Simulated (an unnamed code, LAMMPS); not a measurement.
# A ladder of settings on amorphous 29Ga2O3-71GeO2 (mol %) (86 atoms), part 3 of 4

One fixed geometry of amorphous 29Ga2O3-71GeO2 (mol %) (86 atoms) is solved on a ladder of settings. A setting counts as converged where the r.m.s. difference of forces stays under 1 % of the r.m.s. force.

unnamed code; Kohn-Sham DFT, PBE, PAW (set soft_2), plane waves.

The cell: 14 Ga, 17 Ge and 55 O. The quench rate of 100 K/ps is many orders above laboratory rates. The network of bonds at the start is that of the classical potential that made the cell. Only the Γ point is sampled in the main run, in a cell whose shortest periodic width is 11 Å.

So far. Step 6 (Dispersion D3(BJ)+ATM): Forces differ from the reference by 9.2 meV/Å r.m.s., 1.1 % of their size; the pressure by -1.5 GPa. Step 7 (Cutoff 300 eV): Forces differ from the reference by 79 meV/Å r.m.s., 9.2 % of their size, far over a tolerance of 1 %; the energy by +322 meV/atom, the pressure by +0.46 GPa and the gap by -0.043 eV. The setting is coarser than the default on purpose.

## Step 8: Cutoff 250 eV

A lower cutoff means fewer plane waves; the question is what that does to the forces. It goes from 420 to 250 eV.

input.yaml reads:

```yaml
crystal:
  lattice:
    - [10.75796, 0.0, 0.0]
    - [0.0, 10.75796, 0.0]
    - [0.0, 0.0, 10.75796]
  atoms:
    [... the 86 atom lines of step 3 ...]
kpoints:
  mp_grid: { grid: [1, 1, 1] }
hamiltonian:
  xc: pbe
scf:
  occupations: { method: fermi_dirac, width: 0.025 }
output:
  forces: true
  stress: true
  populations: true
  dos:
    method: { smearing: { sigma: 0.08 } }
    de: 0.1
    projected: { site_lists: { Ga: [Ga], Ge: [Ge], O: [O] } }
  eigenvalues: true
basis:
  ecutwfc: "250 eV"
```

Started as:

```bash
> dft run input.yaml --threads 4 --pin off --max-ram 8192MiB --backend cpu --events-out ev --progress --plain --runs-dir out
```

Numbers of over 12 decimals in the logs are rounded to 6 here.

The log of the run:

```text
[...]
Crystal: 86 atoms, lattice volume = 1245.059 Å³
Basis set: ecut = 250 eV, 11075 PW (Γ), exchange–correlation on 120×120×120 points (8 copies of the dense FFT grid, shifted against one another)
Bands: 461, of which v1, the nominal top of the filled ones, is band 375 counted from 1 (374 counted from 0)
Symmetry: 1 space group operations
[...]
k-points: 1
[...]
SCF iter   1: F=—  HF=-157034.782905 eV  |F-HF|=—  |Δ(HF+E_count)|=         —  Δρ=5.24e-2  dr2=1.15e1  ethr=1.77e-3  ⟨swp⟩=6.0  Hψ=1581  notcnv=0  defer=77
[...]
SCF iter  11: F=-157027.102909 eV  HF=-157027.102909 eV  |F-HF|=7.45e-9  |Δ(HF+E_count)|=   5.06e-8  Δρ=1.02e-6  dr2=1.17e-8  ethr=1.33e-11  ⟨swp⟩=3.0  Hψ=1122  notcnv=0
SCF 1 converged in 11 iterations: F = -157027.102909 eV  dr2 = 1.17e-8
[...]
SCF converged after 11 iterations
Free energy (F): -157027.102909 eV
[...]
Internal energy: -157027.102909 eV  (E = F + TS)
E sigma→0 (E₀):  -157027.102909 eV
Entropy (-TS):   -0.000000 eV (-0.000 meV/atom)
Fermi energy:    4.792210 eV
[...]
--- Forces (eV/Å), atoms counted from 1 ---
  atom   1  Ga     0.41778802    -0.18961706     0.17004036
  atom   2  Ga    -0.33792414     0.44890219     0.94324122
  atom   3  Ga     0.06126383    -0.03334764     0.25220285
  atom   4  Ga    -0.02608075    -1.26983530     0.06655856
  atom   5  Ga    -1.04701106    -0.28034677    -0.09544312
  atom   6  Ga    -0.07516907     0.79422163     0.03300872
  atom   7  Ga     0.46217076     0.19640746    -0.28473864
  atom   8  Ga    -0.11131473     0.08655728    -0.10847112
  atom   9  Ga     0.20998040     0.70028325    -0.97432173
  atom  10  Ga     0.27178651     0.99717966    -0.77031571
  atom  11  Ga     0.56150085     0.28383724     0.72910422
  atom  12  Ga    -1.25667099     0.16741744    -0.63239992
  atom  13  Ga    -0.26183602     1.59593208    -0.29522746
  atom  14  Ga    -0.40307170     0.43243655     0.19745811
[...]
atom  85  O     -1.53827259    -1.63761542     1.14518684
  atom  86  O      1.08270694     0.61135566    -1.63677987
  max |Σ_I F_I| component: 1.69e-4 eV/Å
--- Stress (GPa, compression-positive) ---
        2.569564       0.150992      -0.672420
        0.150992       3.068631      -0.988257
       -0.672420      -0.988257       0.183143
  P = ⅓ Tr σ = 1.9404 GPa (19.404 kbar)
--- Band table (eV) ---
[...]
--- Löwdin populations: 86 sites ---
  site symbol       q [e]
     0     Ga     11.8940
     1     Ga     11.8780
     2     Ga     11.8982
[...]
85      O      6.7588
  spilling = 0.003965 (of n_electrons = 750.000000)
```

It took 15 s on 4 threads of Arm Neoverse V1, shared host; peak memory 1.1 GiB; 56 s of CPU time.

Forces differ from the reference by 263 meV/Å r.m.s., 31 % of their size, far over a tolerance of 1 %; the energy by +1729 meV/atom, the pressure by +4.1 GPa and the gap by -0.15 eV. The setting is coarser than the default on purpose.

## Step 9: Support functions low

The cell is solved in localised support functions.

This step: Kohn-Sham DFT, PBE, PAW (set soft_2), localised support functions (low) (unnamed code).

input.yaml, the sections that differ from step 8:

```yaml
scf:
  occupations: { method: fermi_dirac, width: 0.025 }
  eigensolver: { kind: { support_functions: { accuracy: low } } }
  max_iter: 150
output:
  forces: true
  stress: true
  populations: true
  dos:
    method: { smearing: { sigma: 0.15 } }
    de: 0.1
    projected: { site_lists: { Ga: [Ga], Ge: [Ge], O: [O] } }
  eigenvalues: true
# crystal, kpoints, hamiltonian: as in step 8
# basis: removed
```

The log of the run:

```text
Warning: scf.eigensolver.kind.support_functions: disabling space-group detection — the functions' gradient is summed over unrotated k-points, so no spatial operation reduces the k-mesh or symmetrises the density; time reversal is kept, so that k and −k are solved as one point where they differ and the mesh holds both, and exact exchange and, on two spinor components, a DFT+U term hold to it where the run has them: [...]
settings of this run that can trade accuracy for cost: scf.eigensolver.kind.support_functions; scf.eigensolver.kind.support_functions.accuracy: low [...]
[...]
Crystal: 86 atoms, lattice volume = 1245.059 Å³
Basis set: ecut = 420 eV, 24303 PW (Γ), exchange–correlation on 150×150×150 points (8 copies of the dense FFT grid, shifted against one another)
Bands: 450, of which v1, the nominal top of the filled ones, is band 375 counted from 1 (374 counted from 0)
Symmetry: 1 space group operations
k-points: 1
[...]
SCF iter   1: F=—  HF=-157161.387029 eV  |F-HF|=—  |Δ(HF+E_count)|=         —  Δρ=1.04e-1  dr2=8.92e1  ethr=1.00e-1
[...]
SCF iter  15: F=—  HF=-157176.339107 eV  |F-HF|=—  |Δ(HF+E_count)|=   1.83e-3  Δρ=2.75e-5  dr2=9.54e-6  ethr=4.66e-9  κ⁻¹=3.1e-4(r=7)
SCF iter  16: F=-157176.340635 eV  HF=-157176.340641 eV  |F-HF|=6.28e-6  |Δ(HF+E_count)|=   1.53e-3  Δρ=1.77e-5  dr2=2.79e-6  ethr=1.27e-9
SCF 1 converged in 16 iterations: F = -157176.366045 eV  dr2 = 2.79e-6
[...]
output.dos: on the support functions the solved levels are converged up to 7.074 eV from the Fermi level, so that the curves end at 6.247 eV, below the run's highest bands: a larger scf.n_extra_bands or scf.max_iter (beside forces or a stress its default or more) can extend them
SCF converged after 16 iterations
[...]
Free energy (F): -157176.366045 eV
[...]
Internal energy: -157176.366045 eV  (E = F + TS)
E sigma→0 (E₀):  -157176.366045 eV
Fermi energy:    4.901846 eV
[...]
Σ components = -157176.366045   (vs F -157176.366045, Δ=0.00e0)
--- Forces (eV/Å), atoms counted from 1 ---
  atom   1  Ga     0.87126292    -0.03722746     0.23914203
  atom   2  Ga    -0.21510545     0.35626364     1.08726012
  atom   3  Ga     0.22240347     0.37555502     0.52293685
  atom   4  Ga     0.11126625    -0.85201620     0.18823937
[...]
atom  86  O      0.92234457     0.59021229    -1.24424824
  max |Σ_I F_I| component: 2.70e-3 eV/Å
--- Stress (GPa, compression-positive) ---
       -1.615699       0.333719      -0.504769
        0.333720      -0.836656      -1.023123
       -0.504770      -1.023128      -4.175823
  P = ⅓ Tr σ = -2.2094 GPa (-22.094 kbar)
--- Band table (eV) ---
[...]
--- Löwdin populations: 86 sites ---
  site symbol       q [e]
     0     Ga     11.9192
     1     Ga     11.9041
     2     Ga     11.9230
[...]
85      O      6.7421
  spilling = 0.004317 (of n_electrons = 750.000000)
[...]
```

Wall time 3.6 min (4 threads); peak memory 3.1 GiB; 14 min of CPU time.

The program notes that the band table was not solved further than the SCF left it and it switched symmetry off.

Keys that differ from the reference: support_functions.accuracy = "low" and scf.max_iter = 150.

Forces differ from the reference by 4.7 meV/Å r.m.s., 0.55 % of their size, within a tolerance of 1 %; the energy by -7.1 meV/atom and the pressure by -0.070 GPa. It took 3.6 min and 16 cycles; the reference's time can't be set against it, since the two runs asked for unlike analyses. The two runs also began from different starting densities, which bears on cycles and time.

## Step 10: A changed input

The input is spoilt on purpose; the run shows how that looks.

This step: Kohn-Sham DFT, PBE, PAW (set soft_2), plane waves (unnamed code).

input.yaml, the sections that differ from step 9:

```yaml
scf:
  occupations: { method: fermi_dirac, width: 0.025 }
  max_iter: 60
output:
  forces: true
basis:
  ecutrho_ratio: 2
# crystal, kpoints, hamiltonian: as in step 9
```

The log of the run:

```text
Warning: basis.ecutrho_ratio = 2 (ecutrho = 840 eV) is below the records' recommended 1680 eV
settings of this run that can trade accuracy for cost: basis.ecutrho_ratio < 4 [...]
[...]
Crystal: 86 atoms, lattice volume = 1245.059 Å³
Basis set: ecut = 420 eV, 24303 PW (Γ), exchange–correlation on 128×128×128 points (8 copies of the dense FFT grid, shifted against one another)
Bands: 461, of which v1, the nominal top of the filled ones, is band 375 counted from 1 (374 counted from 0)
Symmetry: 1 space group operations
[...]
k-points: 1
[...]
SCF iter   1: F=—  HF=-157176.924838 eV  |F-HF|=—  |Δ(HF+E_count)|=         —  Δρ=2.88e-3  dr2=1.09e-1  ethr=1.77e-3  ⟨swp⟩=6.0  Hψ=1683  notcnv=0  defer=64
[...]
SCF iter   3: F=—  HF=-157176.911450 eV  |F-HF|=—  |Δ(HF+E_count)|=   5.59e-3  Δρ=6.58e-4  dr2=4.42e-3  ethr=2.34e-6  ⟨swp⟩=2.0  Hψ=665  notcnv=0  defer=50
automatic band count: iteration 3 solves 434 bands in place of 461: the levels show a gap, and the empty bands left out lie too high to hold charge; the band table lists the bands solved (type scf.n_extra_bands for more)
SCF iter   4: F=—  HF=-157176.916511 eV  |F-HF|=—  |Δ(HF+E_count)|=   5.06e-3  Δρ=2.01e-4  dr2=3.64e-4  ethr=5.89e-7  ⟨swp⟩=2.0  Hψ=652  notcnv=0  defer=50
[...]
SCF iter   8: F=-157176.917609 eV  HF=-157176.917609 eV  |F-HF|=3.76e-7  |Δ(HF+E_count)|=   3.06e-6  Δρ=3.76e-6  dr2=1.31e-7  ethr=1.33e-10  ⟨swp⟩=4.0  Hψ=1203  notcnv=0
SCF 1 converged in 8 iterations: F = -157176.917609 eV  dr2 = 1.31e-7
[...]
SCF converged after 8 iterations
Free energy (F): -157176.917609 eV
[...]
Internal energy: -157176.917609 eV  (E = F + TS)
E sigma→0 (E₀):  -157176.917609 eV
Fermi energy:    4.899988 eV
[...]
--- Forces (eV/Å), atoms counted from 1 ---
  atom   1  Ga     0.85971407    -0.04319872     0.23659066
  atom   2  Ga    -0.21042978     0.35252602     1.08622109
  atom   3  Ga     0.21010930     0.37348151     0.50759966
  atom   4  Ga     0.11502308    -0.86304840     0.18823061
  atom   5  Ga    -0.95947500    -0.41832734    -0.09384706
  atom   6  Ga     0.59072169     0.90323280    -0.39266885
  atom   7  Ga     0.66016590     0.30220005    -0.19654862
  atom   8  Ga    -0.10023575     0.30534313    -0.11864036
  atom   9  Ga     0.57342615     0.84687428    -1.07672284
  atom  10  Ga     0.00275332     0.44234148    -0.53881511
  atom  11  Ga     0.26159497     0.46906093     0.47516399
  atom  12  Ga    -1.34977597     0.29645382    -0.41932750
  atom  13  Ga    -0.62631345     1.23580172    -0.97597070
  atom  14  Ga    -0.22215960    -0.22824094     0.33171696
[...]
atom  85  O     -1.35221388    -1.32020145     0.87909530
  atom  86  O      0.90461360     0.58508778    -1.25689483
  max |Σ_I F_I| component: 9.30e-4 eV/Å
settings of this run that can trade accuracy for cost: basis.ecutrho_ratio < 4 [...]
```

Elapsed: 15 s, on 4 threads; peak memory 1.6 GiB.

The change (basis.ecutrho_ratio = 2) was meant as a doubtful one, but here it moved the results little:

- r.m.s. difference of force components: 8.334 meV/Å
- longest difference of force vectors: 29.7 meV/Å
- force difference over r.m.s. force: 0.9664 %

## Step 11: What each setting buys

Differences are against the plane-wave reference (Kohn-Sham DFT, PBE, PAW (set soft_2), plane waves), whose r.m.s. force component is 0.862 eV/Å. Energies are set beside the reference only for runs with its functional, potentials and electron count. The program adds a Pulay correction for the finite basis to its stress, so pressure follows the cutoff otherwise than in a code without one. Times are for 4 threads of Arm Neoverse V1, shared host. The reference's time includes grids, which some other runs skip.

```csv
run,"Δ force, r.m.s. (meV/Å)",share of r.m.s. force (%),Δ energy (meV/atom),Δ pressure (GPa),Δ gap (eV),cycles,time,host memory (GiB)
reference,-,-,-,-,-,10,32 s,1.8
k-mesh 2×2×2,13.0,1.51,-3.82,0.0574,-0.0043,10,4.7 min,5.8
functional HSE06,186,21.6,-,-6.40,1.66,22,8.4 min,4.6
dispersion D3(BJ)+ATM,9.19,1.07,-,-1.45,0,10,28 s,1.8
cutoff 300 eV,79.4,9.21,322,0.464,-0.0428,9,17 s,1.3
cutoff 250 eV,263,30.5,1729,4.08,-0.148,11,15 s,1.1
support functions low,4.74,0.549,-7.07,-0.0697,8.0e-4,16,3.6 min,3.1
```

## Step 12: What the reference run shows

With the settings judged, the reference run is read for its physics.

Neighbours are counted within 2.27 Å (O-Ge), 2.50 Å (O-Ga).

Length of the force by element and coordination:

```csv
element,coordination,atoms,mean length of the force (eV/Å),spread,least,most
Ga,all,14,0.958,0.379,0.338,1.69
Ga,4,3,1.04,0.107,0.904,1.16
Ga,5,8,1.07,0.412,0.454,1.69
Ga,6,3,0.584,0.174,0.338,0.717
Ge,all,17,1.17,0.403,0.67,1.77
Ge,4,14,1.24,0.398,0.676,1.77
Ge,5,3,0.865,0.261,0.67,1.23
O,all,55,1.52,0.664,0.284,3.35
O,2,26,1.32,0.517,0.373,2.33
O,3,27,1.69,0.715,0.284,3.35
O,4,2,1.76,0.870,0.890,2.63
```

Löwdin charges by element and coordination (they lack the spilled electrons, 0.038 e an atom on average):

```csv
element,coordination,atoms,mean charge (e),spread,least,most
Ga,all,14,1.05,0.0277,0.998,1.10
Ga,4,3,1.07,0.0205,1.05,1.10
Ga,5,8,1.05,0.018,1.01,1.08
Ga,6,3,1.01,0.0113,0.998,1.03
Ge,all,17,1.61,0.0258,1.56,1.65
Ge,4,14,1.62,0.0171,1.59,1.65
Ge,5,3,1.57,0.0059,1.56,1.57
O,all,55,-0.705,0.0422,-0.767,-0.611
O,2,26,-0.744,0.0169,-0.767,-0.707
O,3,27,-0.674,0.0221,-0.717,-0.632
O,4,2,-0.627,0.0158,-0.642,-0.611
```

Density of states as counts of states in windows of 1 eV (from the Fermi level), total and the larger projections:

```csv
from (eV),to (eV),total,O p,Ge p,Ga s,Ge s
-10,-9,11.6,6.5,0.4,0.3,3.3
-9,-8,8.7,5.0,0.5,0.5,1.9
-8,-7,16.3,9.9,1.0,2.3,1.6
-7,-6,23.0,15.3,2.4,3.1,0.5
-6,-5,34.7,25.1,4.6,1.3,0.3
-5,-4,34.6,26.8,2.8,0.5,0.2
-4,-3,49.1,41.7,2.3,0.4,0.2
-3,-2,66.4,61.4,1.3,0.2,0.1
-2,-1,67.2,64.5,0.6,0.2,0.1
-1,0,16.3,15.7,0.1,0.0,0.0
0,1,2.0,0.2,0.0,0.7,0.5
1,2,0.0,0.0,0.0,0.0,0.0
2,3,10.5,2.7,0.8,2.6,1.9
3,4,18.2,4.7,1.6,4.9,3.1
4,5,14.7,3.9,1.4,3.3,2.5
```

Between -26 and -10 eV lie 422 more states.

The levels nearest the highest filled one (over half full), pooled over k-points and spins:

```csv
level less the highest filled one (eV),occupation
-0.405,2
-0.366,2
-0.337,2
-0.213,2
-0.0314,2
0,2
1.03,0
2.70,0
2.88,0
3.02,0
3.22,0
3.35,0
```

Electrostatic potential energy in the bc plane at fractional x = 0.322, with atoms of Ga and Ge and O within 0.2 Å of it. With pseudopotentials it is smooth inside the atoms' cores, unlike the true potential.

Values in eV, 13 rows by 16 columns, each cell a mean:
```
  8   1  -5   2   6   4  -1  -1   4   8   6  -3  -4   5   8   8
 10   6 -14 -28 -14 -24 -27   5   6   7  -8  -8   7   9  10  11
 10   6 -13 -27 -13   0   1   7   3   4 -20 -17   8   9  10  11
 10  10   6   3   6   9  10   8   6   8   9  10  10   9   9  10
 10   9   7   9  10  10   8   7   8  10  10   9   4  -3   1   8
 -7   2   0   5   0   0  -8 -11   3   9   9   6 -11 -17 -14   1
-32  -7   3   6  -4  -8 -28 -32  -8   8   9   7  -3 -13  -7 -11
  2   8   9  10  10   6  -9 -12   2   8   9   7 -17 -16   3   2
  0   8  10  11  11  10   8   8   9   7   1  -2 -16 -13  -4 -13
  4  -7  -3  11  11  11  10   8 -13  -5 -14 -17  -3   6   2  -4
  9   6   7  11  11  10   8   4 -14  -2  -5  -9   2  -1 -18   1
  5   8  10  10  10   7  -8 -15  -6   7   6   4   6  -4 -25  -5
  2   5   6  10  10   5 -13 -17 -11   6   5  -6  -7   4   6   1
```
Columns run along b (10.8 Å; values clipped at the 3rd and 97th percentile), rows up along c (10.8 Å). Atoms in or near the plane, at fractional coordinates: Ga at (0.84, 0.55), Ga at (0.46, 0.05), Ge at (0.21, 0.84), Ge at (0.44, 0.49), O at (0.02, 0.50), O at (0.68, 0.82), O at (0.37, 0.87), O at (0.80, 0.38), O at (0.89, 0.14).

Valence density in the bc plane at fractional x = 0.322, with atoms of Ga and Ge and O within 0.2 Å of it. It is the smooth field of the valence electrons, not physical close to the nuclei.

Ten steps, logarithmic in the rise over the least value, from '0' (0 e/Å³) to '9' (29 e/Å³), each cell a mean:
```
012442100011111100001121100000
002332111234320000011111000000
000124642356521000123321000000
000127983356521001256531000000
000025752223210001356531000000
000012211000000000123310000000
000011100000000000001000000000
000011000000000000000000000000
000000000000000110000000111000
111000011111011110000002465211
443111123422332110000003797323
664211124433786210000002575225
653100012223796210000012221124
321000000111332110000124431112
100000000000010000000136652111
100000000000000000001135542222
112221000000001111113322221222
123442000000002443236531101111
013432000000013554235521012211
011211000000012443112210135531
100000000000122211111110146652
100000000001477310112211135532
101110000001699510112221112211
112331000001366310011222100000
```
Columns run along b (10.8 Å), rows up along c (10.8 Å). Atoms in or near the plane, at fractional coordinates: Ga at (0.84, 0.55), Ga at (0.46, 0.05), Ge at (0.21, 0.84), Ge at (0.44, 0.49), O at (0.02, 0.50), O at (0.68, 0.82), O at (0.37, 0.87), O at (0.80, 0.38), O at (0.89, 0.14).

Mean Löwdin charges: Ga +1.05, Ge +1.61, O -0.71 e (they miss 0.43 % of the electrons, so they add up to more than the cell's charge).

(Part 3 of 4 ends here.)

[Logs are printed without paths, hosts, clocks, repeated set-up lines and the standing remarks that a program may print on its own settings, such as how far it seeks lower states.]

[Hosts, paths, dates, database ids (printed as entryN), source tags and the programs' standing remarks are cut or masked in the printed files.]
